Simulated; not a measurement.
## ReS2 monolayer (2H): a soft mode frozen in

Wanted: the energy along a soft mode of ReS2 monolayer (2H) and the structure at the end.

Main program and level: unnamed code; DFT PBEsol, scalar-relativistic, plane waves, PAW.

Most raw output is cut from this account.

## (1) The structure

The cell holds 3 atoms: 1 Re and 2 S. Its edges and angles: a = 3.001 Å, b = 3.001 Å, c = 30.000 Å, α = 90.0°, β = 90.0°, γ = 120.0°. Vacuum lies along c.

## (2) Response at finite wavevector

The cell comes from relaxations at this level that are not shown. Stability and thermal properties need the whole zone. Linear response on a 6×6×1 q mesh gives force constants as far as a supercell of that size would.

File input.yaml:

```yaml
crystal:
  lattice:
    - [3.0005873966, 0.0, 0.0]
    - [-1.5002936983, 2.5985849117, 0.0]
    - [0.0, 0.0, 30.0]
  atoms:
    - { symbol: Re, position: [0.3333333333, 0.6666666667, 0.3333333333] }
    - { symbol: S, position: [0.6666666667, 0.3333333333, 0.3888986507] }
    - { symbol: S, position: [0.6666666667, 0.3333333333, 0.277768016] }
  periodic: [true, true, false]
kpoints:
  mp_grid: { grid: [18, 18, 1] }
hamiltonian:
  xc: pbesol
scf:
  occupations: { method: methfessel_paxton, width: 0.15 }
output:
  eigenvalues: true
phonons:
  method: dfpt
  qmesh: [6, 6, 1]
  temperatures: { t_max: 1000, t_step: 50 }
  qpath:
    path:
      - [0.0, 0.0, 0.0]
      - [0.5, 0.0, 0.0]
      - [0.33333333, 0.33333333, 0.0]
      - [0.0, 0.0, 0.0]
    npoints: 10
```

The run is started by

```bash
$ dft run input.yaml --threads 8 --pin off --max-ram 14336MiB --backend cpu --events-out ev --progress --plain --runs-dir out
```

Run time: 9.4 min. Hardware: 8 threads of Arm Neoverse V1, shared host; peak memory 3.1 GiB.

This step gave:

| Item | Value |
| --- | --- |
| gap on the k-mesh | 0 eV |
| sum-rule residual before enforcement | 3.32e-5 eV/Å² |
| lowest frequency on the path | -226.3 cm⁻¹ |
| point group | -6m2 |
| highest frequency on the path or at a solved wavevector | 388.3 cm⁻¹ |
| area per atom | 2.599 Å² |
| highest optical mode at the zone centre (no LO-TO term) | 388.2 cm⁻¹ |
| lowest optical zone-centre mode | 242.3 cm⁻¹ |
| lowest mode on the q mesh (acoustic modes at Γ apart) | -226.3 cm⁻¹ |

Frequencies (cm⁻¹) solved at each irreducible wavevector; negative means imaginary. Frequencies by wavevector, by row:

```tsv
q in reciprocal lattice units	star	mode 1	mode 2	mode 3	mode 4	mode 5	mode 6	mode 7	mode 8	mode 9
0 0 0	1	0	0	0	242.3	258.3	258.3	316.4	316.4	388.2
0 0.1667 0	6	44	65.4	90.8	238.1	264	301.7	307	313	360.8
0 0.3333 0	6	-112.8	78.1	123.3	253.6	270.2	291.8	294.1	294.8	333.9
0 -0.5 0	3	-226.3	-38.8	156.8	241.8	275.4	282.7	292.6	312.3	345.1
0.1667 0.1667 0	6	-63.1	98.7	103.6	250.5	268.9	276	300.3	309.6	327.3
0.1667 0.3333 0	12	-143.2	84	146.1	252.9	283.4	292.4	295.1	313.3	334.2
0.3333 0.3333 0	2	-131.6	68.2	155.4	279.3	281.9	292.6	297	311.9	326.4
```

Interpolated from a 6×6×1 q mesh. The phonon branches at the labelled points (cm⁻¹):

```tsv
point	branch 1	branch 2	branch 3	branch 4	branch 5	branch 6	branch 7	branch 8	branch 9
Γ	0	0	0	242	258	258	316	316	388
halfway	69	77	86	250	268	291	302	302	339
M	-226	-39	157	242	275	283	293	312	345
halfway	-163	61	154	254	287	291	294	317	339
K	-132	68	155	279	282	293	297	312	326
halfway	-63	99	104	250	269	276	300	310	327
Γ	0	0	0	242	258	258	316	316	388
```

Symmetry leaves 7 wavevectors to solve. The lowest mode among them, the acoustic zeros apart, lies at q = (0, -0.5, 0) and is imaginary, 226.3i cm⁻¹, so the energy falls along it.

## (3) The mode frozen in, largest atomic shift 0 Å

The mode followed lies at q = (0.333, 0.333, 0) with frequency 131.6i cm⁻¹, one of the unstable modes though not the softest. At small amplitude the distorted cell has space group no. 189 by a symmetry search on the positions. The undistorted cell that holds it gives the zero of energy on the same k mesh.

System of this step: ReS2 monolayer (2H). The cell holds 9 atoms: 3 Re and 6 S. Its edges and angles: a = 5.197 Å, b = 5.197 Å, c = 30.000 Å, α = 90.0°, β = 90.0°, γ = 60.0°. It derives from ReS2. Vacuum lies along c.

File input.yaml:

```yaml
crystal:
  lattice:
    - [4.5008810948, 2.5985849117, 0.0]
    - [0.0, 5.1971698234, 0.0]
    - [0.0, 0.0, 30.0]
  atoms:
    - { symbol: Re, position: [1.0, 0.3333333333, 0.3333333333] }
    - { symbol: Re, position: [0.3333333333, 0.6666666667, 0.3333333333] }
    - { symbol: Re, position: [0.6666666667, 1.0, 0.3333333333] }
    - { symbol: S, position: [0.3333333333, 0.0, 0.3888986507] }
    - { symbol: S, position: [0.6666666667, 0.3333333333, 0.3888986507] }
    - { symbol: S, position: [1.0, 0.6666666667, 0.3888986507] }
    - { symbol: S, position: [0.3333333333, 0.0, 0.277768016] }
    - { symbol: S, position: [0.6666666667, 0.3333333333, 0.277768016] }
    - { symbol: S, position: [1.0, 0.6666666667, 0.277768016] }
  periodic: [true, true, false]
kpoints:
  mp_grid: { grid: [9, 9, 1] }
hamiltonian:
  xc: pbesol
scf:
  occupations: { method: methfessel_paxton, width: 0.15 }
output:
  forces: true
  stress: true
  eigenvalues: true
```

The job ended after 5.9 s (8 threads; peak memory 1.7 GiB; 44 s of CPU time).

This run has no spin polarisation although its electron count is odd.

This step gave:

* energy from the undistorted cell: 0 meV/atom

## (4) The mode frozen in, largest atomic shift 0.14 Å

The atoms are moved along the unstable eigenvector, the largest shift by 0.14 Å, with the cell fixed.

File input.yaml:

```yaml
crystal:
  lattice:
    - [4.5008810948, 2.5985849117, 0.0]
    - [0.0, 5.1971698234, 0.0]
    - [0.0, 0.0, 30.0]
  atoms:
    - { symbol: Re, position: [0.9730632954, 0.360270038, 0.3333333333] }
    - { symbol: Re, position: [0.3333319929, 0.6397295987, 0.3333333333] }
    - { symbol: Re, position: [0.6936037346, 1.0000013405, 0.3333333333] }
    - { symbol: S, position: [0.3333336841, -3.508e-07, 0.3843659328] }
    - { symbol: S, position: [0.6666665246, 0.3333335421, 0.3911649275] }
    - { symbol: S, position: [0.9999997913, 0.6666668087, 0.3911649275] }
    - { symbol: S, position: [0.3333336841, -3.508e-07, 0.2823007339] }
    - { symbol: S, position: [0.6666665246, 0.3333335421, 0.2755017392] }
    - { symbol: S, position: [0.9999997913, 0.6666668087, 0.2755017392] }
  periodic: [true, true, false]
kpoints:
  mp_grid: { grid: [9, 9, 1] }
hamiltonian:
  xc: pbesol
scf:
  occupations: { method: methfessel_paxton, width: 0.15 }
output:
  forces: true
  stress: true
  eigenvalues: true
  write_density: true
  write_potential: true
  elf: true
  volumetric_format: npy
```

It took 9.6 s on 8 threads; peak memory 1.7 GiB.

Numbers from this step:

```
energy from the undistorted cell : -14.33 meV/atom
```

The energy, extrapolated to zero smearing, is -14.33 meV/atom against the undistorted cell.

## (5) Energy along the mode, all amplitudes (two of the runs are shown above)

An imaginary frequency means negative curvature, so the energy should fall and then rise again as anharmonic terms take over.

Numbers from this step:

```
depth at the lowest point sampled  : 14.33 meV/atom
largest atomic shift at that point : 0.14 Å
```

Table of energy from the parent by largest shift of an atom, one sign:

```tsv
largest shift of an atom, one sign (Å)	energy from the parent (meV/atom)
0.000	0
0.040	-4.07
0.080	-10.3
0.140	-14.3
0.220	-6.36
0.320	46.2
```

Displacement at unit largest shift by atom:

```tsv
atom	x (Å)	y (Å)	z (Å)	size
Re1	-0.87	0.50	0.00	1.00
Re2	0.00	-1.00	0.00	1.00
Re3	0.87	0.50	0.00	1.00
S4	0.00	0.00	-0.97	0.97
S5	0.00	0.00	0.49	0.49
S6	0.00	0.00	0.49	0.49
S7	0.00	0.00	0.97	0.97
S8	0.00	0.00	-0.49	0.49
S9	0.00	0.00	-0.49	0.49
```

The lowest of the steps tried is at 0.14 Å, 14.3 meV/atom below the parent; the bottom of the well need not coincide with a step.

## (6) Relaxing from the distorted cell

Starting from the lowest point found, all atoms and the cell are let go, so that strain and other modes of the same symmetry can join in.

input.yaml: that of step 4 with these lines changed.

```diff
@@ -30 +30,6 @@
   volumetric_format: npy
+relax:
+  adjacent_minimum: "off"
+  f_tol: 0.002
+  max_steps: 120
+  cell: { stress_2d_tol: 0.005 }
```

The job ended after 98 s (8 threads; peak memory 1.9 GiB).

The steps of the relaxation:

```tsv
step	energy less that of the first step (eV)	largest force component (eV/Å)	volume (Å³)
1	0.0000	0.3592	701.76
2	-0.1291	0.5394	731.34
3	0.0248	1.1266	761.80
4	-0.1931	0.1020	737.95
5	-0.1965	0.0645	745.49
6	-0.1977	0.0353	742.76
7	-0.1978	0.0036	743.10
8	-0.1978	0.0004	743.05
9*	-0.2007	0.0004	743.05
10	-0.2007	0.0002	743.16
11*	-0.2007	0.0002	743.16
```

Relaxation steps marked * repeat the geometry before them on a plane-wave basis chosen anew for their cell, so energy and pressure can jump there. Relaxation step 3 was tried and not accepted.

The run keeps the 12 symmetry operations that it works with, so distortions that break them were not tested.

```tsv
cell as run	before	after	change
a (Å)	5.197	5.348	+2.9 %
b (Å)	5.197	5.348	+2.9 %
```

The atoms that moved most (Å, along periodic axes as changes of fractional coordinates times the final cell, across vacuum about the mean position):

```tsv
atom	dx	dy	dz	length
S7	0.000	0.000	0.141	0.141
S4	0.000	0.000	-0.141	0.141
Re1	-0.047	0.027	0.000	0.054
Re2	0.000	-0.054	0.000	0.054
Re3	0.047	0.027	0.000	0.054
S6	0.000	0.000	-0.050	0.050
S9	0.000	0.000	0.050	0.050
S5	0.000	0.000	-0.050	0.050
```

Final coordinates:

```cif
data_structure
_symmetry_space_group_name_H-M 'P 1'
_symmetry_Int_Tables_number 1
_cell_length_a 5.3483
_cell_length_b 5.3483
_cell_length_c 30.0000
_cell_angle_alpha 90.000
_cell_angle_beta 90.000
_cell_angle_gamma 60.000
_cell_volume 743.16
loop_
_atom_site_label
_atom_site_type_symbol
_atom_site_fract_x
_atom_site_fract_y
_atom_site_fract_z
_atom_site_occupancy
Re1 Re 0.96293 0.37040 0.33333 1
Re2 Re 0.33333 0.62960 0.33333 1
Re3 Re 0.70373 0.00000 0.33333 1
S4 S 0.33333 0.00000 0.37967 1
S5 S 0.66667 0.33333 0.38950 1
S6 S 0.00000 0.66667 0.38950 1
S7 S 0.33333 0.00000 0.28700 1
S8 S 0.66667 0.33333 0.27716 1
S9 S 0.00000 0.66667 0.27716 1
```

Numbers from this step:

| Property | Result |
| --- | --- |
| area per atom | 2.752 Å² |

Electrostatic potential energy in the ac plane at fractional y = 0.000, with atoms of Re and S within 0.2 Å of it. With pseudopotentials it is smooth inside the atoms' cores, unlike the true potential.

Values in eV, 24 rows by 15 columns, each cell a mean:
```
  0   0   0   0   0   0   0   0   0   0   0   0   0   0   0
  0   0   0   0   0   0   0   0   0   0   0   0   0   0   0
  0   0   0   0   0   0   0   0   0   0   0   0   0   0   0
  0   0   0   0   0   0   0   0   0   0   0   0   0   0   0
  0   0   0   0   0   0   0   0   0   0   0   0   0   0   0
  0   0   0   0   0   0   0   0   0   0   0   0   0   0   0
  0   0   0   0   0   0   0   0   0   0   0   0   0   0   0
  0   0   0   0   0   0   0   0   0   0   0   0   0   0   0
  0   0   0   0   0   0   0   0   0   0   0   0   0   0   0
  0   0   0   0   0   0   0   0   0   0   0   0   0   0   0
  0   0   0   0   0   0   0   0   0   0   0   0   0   0   0
  0   0   0   0   0   0   0   0   0   0   0   0   0   0   0
  0   0   0   0   0   0   0   0   0   0   0   0   0   0   0
  0   0  -1  -1  -1  -2  -1  -1   0   0   0  -1  -1  -1  -1
 -2  -3  -9 -23 -30 -31 -28 -16  -5  -3  -3  -4  -3  -3  -2
 -3  -3  -6 -13 -20 -21 -18 -14 -21 -30 -32 -32 -28 -16  -6
 -3  -3  -7 -18 -25 -25 -23 -16 -18 -25 -28 -27 -23 -13  -5
 -2  -3  -7 -18 -25 -26 -23 -13  -4  -2  -2  -2  -3  -2  -2
  0   0   0   0  -1  -1  -1   0   0   0   0   0   0   0   0
  0   0   0   0   0   0   0   0   0   0   0   0   0   0   0
  0   0   0   0   0   0   0   0   0   0   0   0   0   0   0
  0   0   0   0   0   0   0   0   0   0   0   0   0   0   0
  0   0   0   0   0   0   0   0   0   0   0   0   0   0   0
  0   0   0   0   0   0   0   0   0   0   0   0   0   0   0
```
Columns run along a (5.3 Å; values clipped at the 3rd and 97th percentile), rows up along c (30.0 Å). Atoms in or near the plane, at fractional coordinates: Re at (0.70, 0.33), S at (0.33, 0.38), S at (0.33, 0.29).

Valence density in the ac plane at fractional y = 0.000, with atoms of Re and S within 0.2 Å of it. It is the smooth field of the valence electrons, not physical close to the nuclei.

Ten steps, logarithmic in the rise over the least value, from '0' (0.0 e/Å³) to '9' (4.2 e/Å³), each cell a mean:
```
000000000000000
000000000000000
000000000000000
000000000000000
000000000000000
000000000000000
000000000000000
000000000000000
000000000000000
000000000000000
000000000000000
000000000000000
000000000000000
001122210000000
224666664333332
334566667999853
334666666899753
124566653223322
000111110000000
000000000000000
000000000000000
000000000000000
000000000000000
000000000000000
```
Columns run along a (5.3 Å), rows up along c (30.0 Å). Atoms in or near the plane, at fractional coordinates: Re at (0.70, 0.33), S at (0.33, 0.38), S at (0.33, 0.29).

ELF in the ac plane at fractional y = 0.000, with atoms of Re and S within 0.2 Å of it. It is the smooth field of the valence electrons, not physical close to the nuclei.

Ten even steps from '_' (0.00) to '@' (0.82), each cell a mean:
```
______________________________
______________________________
______________________________
______________________________
______________________________
______________________________
______________________________
______________________________
______________________________
______________________________
______________________________
______________________________
______________________________
____::++##%%##==..____________
__::##@@##**@@@@**..........__
::::==**++==****++******++::::
..::++##++==####++++****==::::
__..##@@%%%%@@@@++..........__
____..==****++::______________
______________________________
______________________________
______________________________
______________________________
______________________________
```
Columns run along a (5.3 Å), rows up along c (30.0 Å). Atoms in or near the plane, at fractional coordinates: Re at (0.70, 0.33), S at (0.33, 0.38), S at (0.33, 0.29).

The distorted start has space group P-62m; the relaxation ends in P-62m.

## (7) The new phase in its own primitive cell

The relaxed structure is symmetrised, reduced to its primitive cell and relaxed tightly, as its phonons need.

File input.yaml:

```yaml
crystal:
  lattice:
    - [4.6317610438, 2.6741484854, 0.0]
    - [0.0, 5.3482969709, 0.0]
    - [0.0, 0.0, 30.0]
  atoms:
    - { symbol: Re, position: [0.9629339346, 0.3703993987, 0.3333333333] }
    - { symbol: Re, position: [0.3333333333, 0.6296006013, 0.3333333333] }
    - { symbol: Re, position: [0.7037327321, 1.0, 0.3333333333] }
    - { symbol: S, position: [0.3333333333, 0.0, 0.3796701088] }
    - { symbol: S, position: [0.6666666667, 0.3333333333, 0.3895030193] }
    - { symbol: S, position: [1.0, 0.6666666667, 0.3895030193] }
    - { symbol: S, position: [0.3333333333, 0.0, 0.2869965579] }
    - { symbol: S, position: [0.6666666667, 0.3333333333, 0.2771636473] }
    - { symbol: S, position: [1.0, 0.6666666667, 0.2771636473] }
  periodic: [true, true, false]
kpoints:
  mp_grid: { grid: [9, 9, 1] }
hamiltonian:
  xc: pbesol
scf:
  occupations: { method: methfessel_paxton, width: 0.15 }
output:
  forces: true
  stress: true
  eigenvalues: true
relax:
  adjacent_minimum: "off"
  f_tol: 0.001
  max_steps: 60
  cell: { stress_2d_tol: 0.002 }
```

It took 19 s on 8 threads; peak memory 1.8 GiB; 2.5 min of CPU time.

Little changed from the start: no atom moved by 0.005 Å and no cell edge by 0.1 %.

The largest force component left is 0.21 meV/Å, within the tolerances set.

## (8) Modes of the new phase, k-mesh 9×9×1

A relaxed structure may still be a saddle point, so its zone-centre modes are computed. No field response is asked, since the mesh shows no gap.

input.yaml: that of step 7 with these lines changed.

```diff
@@ -23,9 +23,4 @@
 output:
-  forces: true
-  stress: true
   eigenvalues: true
-relax:
-  adjacent_minimum: "off"
-  f_tol: 0.001
-  max_steps: 60
-  cell: { stress_2d_tol: 0.002 }
+phonons:
+  method: dfpt
```

Run time: 4.8 min. Hardware: 8 threads; peak memory 5.8 GiB; 36 min of CPU time.

Numbers from this step:

```
sum-rule residual before enforcement                    : 5.34e-5 eV/Å²
highest optical mode at the zone centre (no LO-TO term) : 391.2 cm⁻¹
lowest optical zone-centre mode                         : -122.3 cm⁻¹
```

Patterns of degenerate modes are one choice out of their space. The modes at Γ (shares of kinetic energy by element, %) (negative means imaginary):

```tsv
mode	frequency (cm⁻¹)	symmetry	Re %	S %
1	-122.3	A2'	94	6
2	-32.9	E'	81	19
3	-32.9	E'	81	19
4	0.0	acoustic	74	26
5	0.0	acoustic	74	26
6	0.0	acoustic	74	26
7	141.9	not assigned	86	14
8	141.9	not assigned	72	28
9	141.9	not assigned	72	28
10	256.1	A2''	3	97
11	260.2	E''	6	94
12	260.2	E''	6	94
13	281.2	E'	21	79
14	281.2	E'	21	79
15	289.4	E''	3	97
16	289.4	E''	3	97
17	315.9	E'	4	96
18	315.9	E'	4	96
19	320.4	A2''	22	78
20	325.9	E''	19	81
21	325.9	E''	19	81
22	333.2	A2'	6	94
23	338.4	A1'	12	88
24	340.0	A1''	0	100
25	346.5	E'	20	80
26	346.5	E'	20	80
27	391.2	A1'	3	97
```

Displacements in mode 1 (-122.3 cm⁻¹), the largest set to 1:
```
Re1 -0.50 -0.87  0.00
Re2  1.00  0.00  0.00
Re3 -0.50  0.87  0.00
S4   0.00  0.00  0.00
S5   0.00  0.00  0.52
S6   0.00  0.00 -0.52
S7   0.00  0.00  0.00
S8   0.00  0.00 -0.52
S9   0.00  0.00  0.52
```

Displacements in mode 25 (346.5 cm⁻¹), the largest set to 1:
```
Re1 -0.26  0.15  0.00
Re2  0.00  0.16  0.00
Re3 -0.12 -0.07  0.00
S4   1.00 -0.62  0.00
S5   0.20  0.21  0.00
S6  -0.09 -0.28  0.00
S7   1.00 -0.62  0.00
S8   0.20  0.21  0.00
S9  -0.09 -0.28  0.00
```

Before it was imposed, the acoustic sum rule was missed by 5.3e-5 eV/Å². Small misses are needed for a sound result but don't prove that mesh and cutoff are converged. The lowest optical mode is imaginary, 122.3i cm⁻¹, so the energy falls along it.

## (9) The phases reached

The phases reached along the modes that were followed are set side by side.

Energies are those of the first relaxation, on the mesh of the frozen mode; space group, volume and gap are those of the last relaxation. Phases, by row:

```tsv
mode frozen in	space group	energy from parent (meV/atom)	volume (Å³/atom)	gap on mesh (eV)	lowest zone-centre optical mode (cm⁻¹)	largest shift (Å)
parent	P-6m2	0	77.97	0	–	–
q = (0, -0.5, 0), 226i cm⁻¹	Pmm2	-107.1	84.18	0	143.4	0.273
q = (0.333, 0.333, 0), 132i cm⁻¹	P-62m	-36.44	82.57	0	-122.3	0.277
```

## (10) Outcome

```yaml
unstable_mode_of_the_parent: q = (0.333, 0.333, 0), 132i cm⁻¹
depth_at_the_lowest_point_sampled: 14.3 meV/atom
largest_atomic_shift_at_that_point: 0.14 Å
space_group_reached_within_0p01_a: P-62m
energy_gained_over_the_parent_first_relaxation_on_the_mesh_of_the_frozen_mode: 36.4 meV/atom
area_per_atom_phase_reached: 2.75 Å²
lowest_optical_zone_centre_mode_phase_reached: -122 cm⁻¹
highest_optical_mode_at_the_zone_centre_no_lo_to_term_phase_reached: 391 cm⁻¹
```

What this shows: Along this mode the structure falls into P-62m, 36.4 meV/atom below the parent. At the parent's cell the well is 14.33 meV/atom deep on the steps tried, with its lowest point at a shift of 0.14 Å. Relaxing atoms and cell changes the gain by +22.11 meV/atom against the lowest step (energies at zero smearing). Most of the total comes from this relaxation. The new phase still has an imaginary mode at the zone centre of its cell, so it is a saddle point on the way to a lower structure. Of the 2 patterns followed to their end from this parent, this one ends 70.7 meV/atom above the lowest, Pmm2. Each path keeps the symmetry of its pattern, so a lower phase may lie along a pattern not tried. With no gap, or one that is small against the smearing, the frequencies hang on the k mesh and the smearing, most of all near Kohn anomalies. The phonon runs are without spin polarisation, although the cell has an odd electron count. In a sheet or slab the interpolated bending branch near Γ is rough, since the rotational sum rule isn't imposed. Spin-orbit coupling is left out, which can matter for the heavy elements here. A phonon run warned that its eigensolver left some bands unconverged in a pass. The starting cell was built on a prototype and not taken from a measurement.

[Logs are printed without paths, hosts, clocks, repeated set-up lines and the standing remarks that a program may print on its own settings, such as how far it seeks lower states.]

[Hosts, paths, dates, database ids (printed as entryN), source tags and the programs' standing remarks are cut or masked in the printed files.]
